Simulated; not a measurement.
# Calculated records

```cif
data_al2inas2p
_symmetry_space_group_name_H-M 'Imm2'
_symmetry_Int_Tables_number 44
_cell_length_a 4.0876
_cell_length_b 4.1063
_cell_length_c 17.4306
_cell_angle_alpha 90.000
_cell_angle_beta 90.000
_cell_angle_gamma 90.000
_cell_volume 292.57
loop_
_atom_site_label
_atom_site_type_symbol
_atom_site_symmetry_multiplicity
_atom_site_Wyckoff_symbol
_atom_site_fract_x
_atom_site_fract_y
_atom_site_fract_z
_atom_site_occupancy
Al1 Al 2 a 0.50000 0.50000 0.49978 1
Al2 Al 2 a 0.00000 0.00000 0.33741 1
As1 As 2 b 0.50000 0.00000 0.41887 1
As2 As 2 b 0.00000 0.50000 0.25764 1
In1 In 2 a 0.50000 0.50000 0.16252 1
P1 P 2 b 0.50000 0.00000 0.07378 1
_calc_subject '(AlAs)2(InP)1 [001] superlattice, started as zinc blende: the cell at rest'
_calc_method 'DFT PBE, scalar-relativistic, plane waves, PAW'
_calc_program 'unnamed code'
_calc_settings_of_one_run 'cutoff 420 eV, 8×8×8 k-mesh, fixed occupations'
_calc_cost '4 runs, 2.3 min in all on 4 threads of Arm Neoverse V1, shared host (the runs of this entry)'
_calc_notes 'The structure was built from a prototype and need not be the compound’s stable phase. The starting cell was built on a prototype and not taken from a measurement, so the phase need not exist.'
_calc_space_group_after_relaxation_within_0p01_a 'Imm2'
_calc_lattice_constant_a '4.088 Å'
_calc_lattice_constant_b '4.106 Å'
_calc_lattice_constant_c '17.431 Å'
_calc_volume_per_atom '24.4 Å³'
_calc_gap_on_the_k_mesh '1.13 eV'
```

[Logs are printed without paths, hosts, clocks, repeated set-up lines and the standing remarks that a program may print on its own settings, such as how far it seeks lower states.]

[Hosts, paths, dates, database ids (printed as entryN), source tags and the programs' standing remarks are cut or masked in the printed files.]
